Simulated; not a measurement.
**1T-BiTeBr monolayer in a perpendicular field**

Wanted: the out-of-plane response of the 1T-BiTeBr monolayer. A positive field points along +c.

Main program and level: unnamed code; plane-wave DFT, PBE-D3(BJ), built-in PAW.

## (1) Starting point

The cell holds 3 atoms: 1 Br, 1 Bi and 1 Te. Its edges and angles: a = 4.296 Å, b = 4.296 Å, c = 37.211 Å, α = 90.0°, β = 90.0°, γ = 120.0°. Vacuum lies along c.

## (2) Relaxation

The starting cell is a guess, so the in-plane lattice and the atoms are relaxed first, with the slab cut off from its images along the normal.

input.yaml

```yaml
crystal:
  lattice:
    - [4.2965, 0.0, 0.0]
    - [-2.14825, 3.7208781474, 0.0]
    - [0.0, 0.0, 37.210823101]
  atoms:
    - { symbol: Br, position: [0.6666666667, 0.3333333333, 0.458200023] }
    - { symbol: Bi, position: [0.0, 0.0, 0.4975467942] }
    - { symbol: Te, position: [0.3333333333, 0.6666666667, 0.541799977] }
  periodic: [true, true, false]
kpoints:
  mp_grid: { grid: [12, 12, 1] }
hamiltonian:
  xc: pbe
  dispersion: d3bj
scf:
  occupations: { method: fermi_dirac, width: 0.05 }
  convergence: { dr2_threshold: 1.0e-09 }
relax:
  f_tol: 0.004
  max_steps: 90
  cell: {}
output:
  write_potential: true
  write_density: true
  volumetric_format: npy
```

Started as:

```bash
> dft run input.yaml --threads 2 --pin off --max-ram 3072MiB --backend cpu --events-out ev --progress --plain --runs-dir out
```

Numbers of over 12 decimals in the logs are rounded to 6 here.

Log:

```text
Warning: relax.cell: scf.convergence.dr2_threshold = 1e-9 eV is looser than the 1.7452648399e-10 eV advised for a relaxation that steers and ends on the stress (1e-10 eV for each atom of the cell: 3, times the square of relax.cell.stress_2d_tol = 0.05 N/m over 13.1 Å (the atoms' height at the walk's start and 5 Å past either face), 3.814e-2 GPa, over a crystal's default 0.05). What an SCF threshold leaves in a stress goes as its square root, and in the free energy as the threshold itself, and one threshold admits the most on a small cell: [figures from the program's tests cut] Set scf.convergence.dr2_threshold to 1.7452648399e-10 eV or tighter. [rest of the remark cut]
Engine: dft, aarch64-unknown-linux-gnu
Pseudopotentials: kind: paw
Pseudopotential: Br, paw, valence charge 7, recommended cutoff 420 eV (normal), Br.paw
Pseudopotential: Bi, paw, valence charge 15, recommended cutoff 420 eV (normal), Bi.paw
Pseudopotential: Te, paw, valence charge 16, recommended cutoff 420 eV (normal), Te.paw
Functional definition: PBE
  parameter kappa = 0.804
  parameter beta = 0.066725
  exchange = pbe_x(kappa = kappa, mu = beta*pi^2/3)
  correlation = pbe_c(beta = beta)
Crystal: 3 atoms, lattice volume = 594.880 Å³
Basis set: ecut = 420 eV, 11567 PW (Γ), exchange–correlation on 60×60×500 points (8 copies of the dense FFT grid, shifted against one another)
Bands: 23, of which v1, the nominal top of the filled ones, is band 19 counted from 1 (18 counted from 0)
Symmetry: 6 space group operations
Space group: P3m1 (ITA 156), of the structure as read, at distance tolerance 8.4e-5 Å
k-points: 19 of 144 (time reversal used)
Non-local potential: Br, projectors of the file, l = 0: 2, l = 1: 2, l = 2: 2
Non-local potential: Bi, projectors of the file, l = 0: 2, l = 1: 2, l = 2: 2, l = 3: 2
Non-local potential: Te, projectors of the file, l = 0: 2, l = 1: 2, l = 2: 2, l = 3: 2
PAW form: soft (Blöchl's): semilocal exchange-correlation on the pseudo side does not see the compensation charge
PAW one-centre angular grid: Br, 110 points (default); XC on 64 Gauss nodes
PAW one-centre angular grid: Bi, 590 points (default); XC on 64 Gauss nodes
PAW one-centre angular grid: Te, 590 points (default); XC on 64 Gauss nodes
Initial density: superposition of atomic densities (neutral atoms: chi_scale 0, normalization atom), corrected by the library's trained network
Initial wavefunctions: pseudopotential atomic-orbital guess
Functional: x = pbe(κ = 0.804, μ = 0.219515), c = pbe(β = 0.066725)
SCF iter   1: F=—  HF=-22161.592379 eV  |F-HF|=—  |Δ(HF+E_count)|=         —  Δρ=8.97e-4  dr2=8.64e-2  ethr=1.77e-3  ⟨swp⟩=17.5  Hψ=3742  notcnv=0
preconditioner: auto → Resta (q_TF=auto, 1.725 Å⁻¹)  ε∞=1.5  [insulator: Δε(μ)=1.427 eV  Ē_g=9.112 eV  σ=0.050 eV  W_gap=1.00  n_scr=50 (ndim 8)  ℏωp=6.4 eV  f_vac=0.808  D(μ)=0.00/eV (n_scr^D=0)  ε∞_Penn≈1.5  vacuum switching on, ρ_ref=6.0e-3 e/Å³]
SCF iter   2: F=—  HF=-22161.630474 eV  |F-HF|=—  |Δ(HF+E_count)|=   3.81e-2  Δρ=2.50e-3  dr2=4.75e-1  ethr=2.27e-4  ⟨swp⟩=5.9  Hψ=1345  notcnv=0  recentre
SCF iter   3: F=—  HF=-22161.585328 eV  |F-HF|=—  |Δ(HF+E_count)|=   4.51e-2  Δρ=4.36e-4  dr2=7.96e-3  ethr=2.27e-4  ⟨swp⟩=5.8  Hψ=1105  notcnv=0
SCF iter   4: F=—  HF=-22161.585052 eV  |F-HF|=—  |Δ(HF+E_count)|=   2.76e-4  Δρ=1.80e-4  dr2=5.86e-4  ethr=2.09e-5  ⟨swp⟩=3.1  Hψ=893  notcnv=0
SCF iter   5: F=—  HF=-22161.585041 eV  |F-HF|=—  |Δ(HF+E_count)|=   1.12e-5  Δρ=1.07e-4  dr2=9.35e-5  ethr=1.54e-6  ⟨swp⟩=2.7  Hψ=736  notcnv=0
SCF iter   6: F=—  HF=-22161.585114 eV  |F-HF|=—  |Δ(HF+E_count)|=   7.34e-5  Δρ=3.03e-5  dr2=8.46e-6  ethr=2.46e-7  ⟨swp⟩=2.9  Hψ=865  notcnv=0  defer=1
SCF iter   7: F=—  HF=-22161.585118 eV  |F-HF|=—  |Δ(HF+E_count)|=   3.97e-6  Δρ=1.25e-5  dr2=2.15e-6  ethr=2.23e-8  ⟨swp⟩=3.4  Hψ=950  notcnv=0
SCF iter   8: F=—  HF=-22161.584928 eV  |F-HF|=—  |Δ(HF+E_count)|=   1.90e-4  Δρ=2.94e-6  dr2=1.07e-7  ethr=5.65e-9  ⟨swp⟩=2.1  Hψ=784  notcnv=0
SCF iter   9: F=—  HF=-22161.584928 eV  |F-HF|=—  |Δ(HF+E_count)|=   6.35e-9  Δρ=8.38e-7  dr2=1.33e-8  ethr=2.82e-10  ⟨swp⟩=3.5  Hψ=935  notcnv=0
SCF iter  10: F=-22161.584928 eV  HF=-22161.584928 eV  |F-HF|=3.09e-10  |Δ(HF+E_count)|=   1.76e-9  Δρ=3.25e-7  dr2=7.78e-10  ethr=2.63e-12  ⟨swp⟩=10.7  Hψ=4037  notcnv=0
SCF 1 converged in 10 iterations: F = -22161.584928 eV  dr2 = 7.78e-10
  greatest PAW one-centre occupation: 0.998 electrons in one spin orbital (limit 2), on the Te atom at site 2 (counted from 0), in its partial waves of l = 2
relax step   1: F+E_penalty+E_count = -22161.58492812 eV  Δ(F+E_penalty+E_count) = +0.000e0 eV  max|allowed force component| = 1.622e0 eV/Å  Δτ_max = 0.0000 Å  P = +3.274 N/m  Ω = 594.880 Å³  fix = [c, alpha, beta]  reactions: c +0.000 N/m  (10 SCF iters, accepted)
Crystal: 3 atoms, lattice volume = 600.227 Å³
Basis set: ecut = 420 eV, 11699 PW (Γ), exchange–correlation on 60×60×500 points (8 copies of the dense FFT grid, shifted against one another)
Initial density: handed on by an earlier stage of this run
Initial wavefunctions: those handed on with the density
iter 1 solved again at ethr=3.98e-4 eV; its pass at ethr=3.10e-3 eV (dr2=1.51e-1 eV) is discarded
SCF iter   1: F=—  HF=-22161.920799 eV  |F-HF|=—  |Δ(HF+E_count)|=         —  Δρ=2.06e-3  dr2=1.81e-1  ethr=3.98e-4  ⟨swp⟩=2.3  Hψ=3437  notcnv=0
eigensolver tolerance schedule calibrated: the retry pair's looser diagonalisation under-reported the residual by θ = 0.16 (0.18/decade); ethr = c·dr2/N_el runs at the constant in force after the calibration composes with the one it found (an armed cap, an earlier calibration), c = 3.0e-2
preconditioner: auto → Resta (q_TF=auto, 1.722 Å⁻¹)  ε∞=1.6  [insulator: Δε(μ)=1.593 eV  Ē_g=7.748 eV  σ=0.050 eV  W_gap=1.00  n_scr=50 (ndim 8)  ℏωp=6.1 eV  f_vac=0.799  D(μ)=0.00/eV (n_scr^D=0)  ε∞_Penn≈1.6  vacuum switching on, ρ_ref=4.4e-3 e/Å³]
SCF iter   2: F=—  HF=-22161.972808 eV  |F-HF|=—  |Δ(HF+E_count)|=   5.20e-2  Δρ=3.39e-3  dr2=8.35e-1  ethr=1.42e-4  ⟨swp⟩=5.9  Hψ=1350  notcnv=0  recentre
SCF iter   3: F=—  HF=-22161.900506 eV  |F-HF|=—  |Δ(HF+E_count)|=   7.23e-2  Δρ=1.18e-3  dr2=3.41e-2  ethr=1.42e-4  ⟨swp⟩=5.1  Hψ=1077  notcnv=0
SCF iter   4: F=—  HF=-22161.896256 eV  |F-HF|=—  |Δ(HF+E_count)|=   4.25e-3  Δρ=4.32e-4  dr2=7.99e-4  ethr=2.67e-5  ⟨swp⟩=3.0  Hψ=789  notcnv=0
SCF iter   5: F=—  HF=-22161.896348 eV  |F-HF|=—  |Δ(HF+E_count)|=   9.19e-5  Δρ=1.08e-4  dr2=7.83e-5  ethr=6.27e-7  ⟨swp⟩=3.0  Hψ=961  notcnv=0
[...]
SCF iter   4: F=—  HF=-22161.916560 eV  |F-HF|=—  |Δ(HF+E_count)|=   5.74e-4  Δρ=1.74e-4  dr2=1.30e-4  ethr=1.26e-5  ⟨swp⟩=1.9  Hψ=589  notcnv=0
SCF iter   5: F=—  HF=-22161.916564 eV  |F-HF|=—  |Δ(HF+E_count)|=   3.82e-6  Δρ=4.49e-5  dr2=7.50e-6  ethr=3.41e-7  ⟨swp⟩=3.1  Hψ=757  notcnv=0
SCF iter   6: F=—  HF=-22161.916586 eV  |F-HF|=—  |Δ(HF+E_count)|=   2.19e-5  Δρ=1.79e-5  dr2=1.32e-6  ethr=1.97e-8  ⟨swp⟩=3.2  Hψ=819  notcnv=0
SCF iter   7: F=—  HF=-22161.916393 eV  |F-HF|=—  |Δ(HF+E_count)|=   1.93e-4  Δρ=2.13e-6  dr2=2.47e-8  ethr=3.47e-9  ⟨swp⟩=3.1  Hψ=809  notcnv=0
SCF iter   8: F=—  HF=-22161.916393 eV  |F-HF|=—  |Δ(HF+E_count)|=   2.98e-8  Δρ=5.57e-7  dr2=1.20e-9  ethr=6.51e-11  ⟨swp⟩=3.2  Hψ=880  notcnv=0
SCF iter   9: F=-22161.916393 eV  HF=-22161.916393 eV  |F-HF|=3.64e-11  |Δ(HF+E_count)|=   4.10e-9  Δρ=1.00e-7  dr2=9.86e-11  ethr=2.63e-12  ⟨swp⟩=11.9  Hψ=3447  notcnv=0
SCF 3 converged in 9 iterations: F = -22161.916393 eV  dr2 = 9.86e-11
relax step   3: F+E_penalty+E_count = -22161.91639349 eV  Δ(F+E_penalty+E_count) = -2.023e-2 eV  max|allowed force component| = 1.644e-1 eV/Å  Δτ_max = 0.0658 Å  P = -0.368 N/m  Ω = 599.519 Å³  energy of the carried Pulay correction = -1.194e-4 eV  fix = [c, alpha, beta]  reactions: c -0.000 N/m  (9 SCF iters, accepted)
[...]
relax step   4: F+E_penalty+E_count = -22161.91985602 eV  Δ(F+E_penalty+E_count) = -3.463e-3 eV  max|allowed force component| = 4.236e-2 eV/Å  Δτ_max = 0.0155 Å  P = -0.261 N/m  Ω = 595.415 Å³  energy of the carried Pulay correction = -1.380e-5 eV  fix = [c, alpha, beta]  reactions: c -0.000 N/m  (8 SCF iters, accepted)
[...]
relax step   5: F+E_penalty+E_count = -22161.92160767 eV  Δ(F+E_penalty+E_count) = -1.752e-3 eV  max|allowed force component| = 2.259e-2 eV/Å  Δτ_max = 0.0147 Å  P = -0.048 N/m  Ω = 588.832 Å³  energy of the carried Pulay correction = +1.571e-4 eV  fix = [c, alpha, beta]  reactions: c -0.000 N/m  (8 SCF iters, accepted)
[...]
relax step   6: F+E_penalty+E_count = -22161.92170265 eV  Δ(F+E_penalty+E_count) = -9.498e-5 eV  max|allowed force component| = 5.929e-3 eV/Å  Δτ_max = 0.0014 Å  P = -0.006 N/m  Ω = 587.798 Å³  energy of the carried Pulay correction = +1.841e-4 eV  fix = [c, alpha, beta]  reactions: c -0.000 N/m  (7 SCF iters, accepted)
[...]
relax step   7: F+E_penalty+E_count = -22161.92170799 eV  Δ(F+E_penalty+E_count) = -5.339e-6 eV  max|allowed force component| = 6.691e-5 eV/Å  Δτ_max = 0.0004 Å  P = +0.000 N/m  Ω = 587.693 Å³  energy of the carried Pulay correction = +1.869e-4 eV  fix = [c, alpha, beta]  reactions: c +0.000 N/m  (5 SCF iters, accepted)
Initial wavefunctions: pseudopotential atomic-orbital guess (no wavefunctions were taken with the density)
iter 1 solved again at ethr=2.41e-6 eV; its pass at ethr=3.10e-3 eV (dr2=9.17e-4 eV) is discarded
SCF iter   1: F=—  HF=-22161.921727 eV  |F-HF|=—  |Δ(HF+E_count)|=         —  Δρ=5.58e-6  dr2=4.83e-8  ethr=2.41e-6  ⟨swp⟩=4.8  Hψ=5051  notcnv=0
eigensolver tolerance schedule: the retry pair's looser diagonalisation over-reported the residual by 18970.00 of it (diagonalisation noise at an unbounded share of the residual, at the tolerance the schedule requests for it); recorded, not acted on — ethr = c·dr2/N_el stays at c = 1.0e-1
SCF iter   2: F=—  HF=-22161.921527 eV  |F-HF|=—  |Δ(HF+E_count)|=   2.00e-4  Δρ=2.92e-6  dr2=3.31e-8  ethr=1.27e-10  ⟨swp⟩=6.3  Hψ=1828  notcnv=0
SCF iter   3: F=—  HF=-22161.921527 eV  |F-HF|=—  |Δ(HF+E_count)|=   5.01e-9  Δρ=1.63e-6  dr2=6.23e-8  ethr=8.71e-11  ⟨swp⟩=2.6  Hψ=825  notcnv=0
SCF iter   4: F=—  HF=-22161.921527 eV  |F-HF|=—  |Δ(HF+E_count)|=   9.11e-9  Δρ=1.34e-6  dr2=1.30e-7  ethr=8.71e-11  ⟨swp⟩=3.6  Hψ=785  notcnv=0
SCF iter   5: F=—  HF=-22161.921527 eV  |F-HF|=—  |Δ(HF+E_count)|=   1.06e-8  Δρ=3.69e-7  dr2=3.62e-9  ethr=8.71e-11  ⟨swp⟩=1.6  Hψ=477  notcnv=0
SCF iter   6: F=-22161.921527 eV  HF=-22161.921527 eV  |F-HF|=6.91e-11  |Δ(HF+E_count)|=  1.35e-10  Δρ=1.50e-7  dr2=6.23e-11  ethr=2.63e-12  ⟨swp⟩=14.5  Hψ=4143  notcnv=0
SCF 8 converged in 6 iterations: F = -22161.921527 eV  dr2 = 6.23e-11
relax step   8: F+E_penalty+E_count = -22161.92152704 eV  Δ(F+E_penalty+E_count) = +1.809e-4 eV  max|allowed force component| = 1.046e-4 eV/Å  Δτ_max = 0.0000 Å  P = -0.000 N/m  Ω = 587.693 Å³  fix = [c, alpha, beta]  reactions: c -0.000 N/m  stress off target by 3.81e-4 N/m on what of the cell is left free  SCF on the basis re-selected at this cell (its energy is not comparable with the rows above)  (6 SCF iters)
basis re-selected at this cell: Δ(F+E_penalty+E_count) = +1.809e-4 eV, ΔP = -0.001 N/m vs the last step (what re-selecting the basis moved, of the pressure what is left beyond the Pulay correction that the steps carried, after the strain that the cell walked since its last selection, with what the two solves' SCF thresholds leave and, on support functions, any second-order correction that the steps lacked; it is no m [...]
WARN: The output density's exchange-correlation potential varies sharply where the density is thin. Do not read a vacuum level from v_tot or v_xc, or from such a field of the output density. On a cell that repeats whose density bears no net charge and no dipole along the vacuum's axis use v_es (v_loc + v_h of the components); under efield.dipole_correction with no amplitude use v_es + v_field, which holds any externa [...]
SCF converged after 6 iterations
Free energy (F): -22161.921527 eV
Harris-Foulkes:  -22161.921527 eV  (|F-HF|=6.91e-11)
Internal energy: -22161.921527 eV  (E = F + TS)
E sigma→0 (E₀):  -22161.921527 eV
Fermi energy:    -5.174604 eV
--- Per-component energies (eV) ---
  E_band       = -899.092097
  E_kinetic    = 613.766340
  E_local      = -66564.840365  (includes V_loc(G=0)·N_el)
  E_nonlocal   = 321.755931
  E_hartree    = 32879.429080
  E_xc         = -539.796731
  E_vxc        = -351.262659  (∫ρ·V_xc dr)
  E_paw        = -17571.674678  (= ΣΔE_a)
  E_vpaw       = -677.369241  (= ΣTr[D̂ρ^β])
  E_aug_tail   = -0.000609  (compensation charges beyond the density's cutoff)
  E_ewald      = 28700.188696
  E_disp       = -0.749191  (pairwise vdW)
  E_smearing   = -0.000000  (= −TS)
  E_closure    = -0.000000  (closes the sum)
  Σ components = -22161.921527   (vs F -22161.921527, Δ=0.00e0)
--- Forces (eV/Å), atoms counted from 1 ---
  atom   1  Br     0.00000000    -0.00000000     0.00003592
  atom   2  Bi    -0.00000000     0.00000000    -0.00010442
  atom   3  Te     0.00000000     0.00000000     0.00006896
  max |Σ_I F_I| component: 4.54e-7 eV/Å
--- 2D stress c σ (N/m, compression-positive) ---
       -0.000381       0.000000      -0.000000
        0.000000      -0.000381       0.000000
       -0.000000       0.000000      -0.000000
  P = ½ c Tr σ = -0.0004 N/m
--- Band table (eV; the first three rows and the last of 19) ---
  k-point 0: bands = [... 15 lower, -7.6153, -6.5138, -6.2620, -6.2620, -4.3755, -3.4566, -3.4566, -0.8828]
  k-point 1: bands = [... 15 lower, -7.6830, -6.8018, -6.3237, -6.1931, -4.0290, -3.4777, -3.3449, -0.7898]
  k-point 2: bands = [... 15 lower, -7.8601, -7.1925, -6.4657, -6.1454, -3.8851, -3.0900, -2.9864, -0.5781]
  k-point 18: bands = [... 15 lower, -9.1593, -7.4413, -7.1144, -6.5864, -3.1599, -2.3308, -2.0718, 1.1106]
  the weakly bound empty levels are not read free of the cell's end (no_gap_told)
--- Relaxed structure (7 steps of the walk, 7 accepted, 1 SCFs on fresh bases) ---
  F+E_penalty+E_count = -22161.92152704 eV   max|allowed force component| = 1.046e-4 eV/Å   (the final SCF, on the basis selected at the relaxed cell)
  cell:  # Å, volume = 587.6934 Å³
    - [4.270468, 0, 0]
    - [-2.135234, 3.698334, 0]
    - [0, 0, 37.210823101]
  atoms:
    - { symbol: Br, position: [0.666667, 0.333333, 0.450390] }
    - { symbol: Bi, position: [0, 0, 0.499753] }
    - { symbol: Te, position: [0.333333, 0.666667, 0.547405] }
```

The job ended after 91 s (2 threads of Arm Neoverse V2, shared host; peak memory 0.79 GiB).

The steps of the relaxation:

| step | energy less that of the first step (eV) | largest force component (eV/Å) | volume (Å³) |
| --- | --- | --- | --- |
| 1 | 0.0000 | 1.6216 | 594.88 |
| 2 | -0.3112 | 0.4036 | 600.23 |
| 3 | -0.3315 | 0.1644 | 599.52 |
| 4 | -0.3349 | 0.0424 | 595.41 |
| 5 | -0.3367 | 0.0226 | 588.83 |
| 6 | -0.3368 | 0.0059 | 587.80 |
| 7 | -0.3368 | 0.0001 | 587.69 |
| 8* | -0.3366 | 0.0001 | 587.69 |

Relaxation steps marked * repeat the geometry before them on a plane-wave basis chosen anew for their cell, so energy and pressure can jump there.

The run keeps the 6 symmetry operations that it works with, so distortions that break them were not tested.

| cell as run | before | after | change |
| --- | --- | --- | --- |
| a (Å) | 4.296 | 4.270 | -0.6 % |
| b (Å) | 4.296 | 4.270 | -0.6 % |

The atoms that moved most (Å, along periodic axes as changes of fractional coordinates times the final cell, across vacuum about the mean position):

| atom | dx | dy | dz | length |
| --- | --- | --- | --- | --- |
| Br1 | 0.000 | 0.000 | -0.291 | 0.291 |
| Te3 | 0.000 | 0.000 | 0.209 | 0.209 |
| Bi2 | 0.000 | 0.000 | 0.082 | 0.082 |

The relaxed structure:

```xyz
3
Lattice="4.2705 0.0000 0.0000 -2.1352 3.6983 0.0000 0.0000 0.0000 37.2108" Properties=species:S:1:pos:R:3
Br    2.1352    1.2328   16.7594
Bi    0.0000    0.0000   18.5962
Te    0.0000    2.4656   20.3694
```

The lattice constant a goes from 4.296 to 4.270 Å.

(Continued in part 2 of 2.)

[Logs are printed without paths, hosts, clocks, repeated set-up lines and the standing remarks that a program may print on its own settings, such as how far it seeks lower states.]

[Hosts, paths, dates, database ids (printed as entryN), source tags and the programs' standing remarks are cut or masked in the printed files.]

[Maps of the electrostatic potential energy from the program leave out the sawtooth potential of an applied field or a dipole correction, so their vacuum need not be flat; planar profiles and work functions include it.]
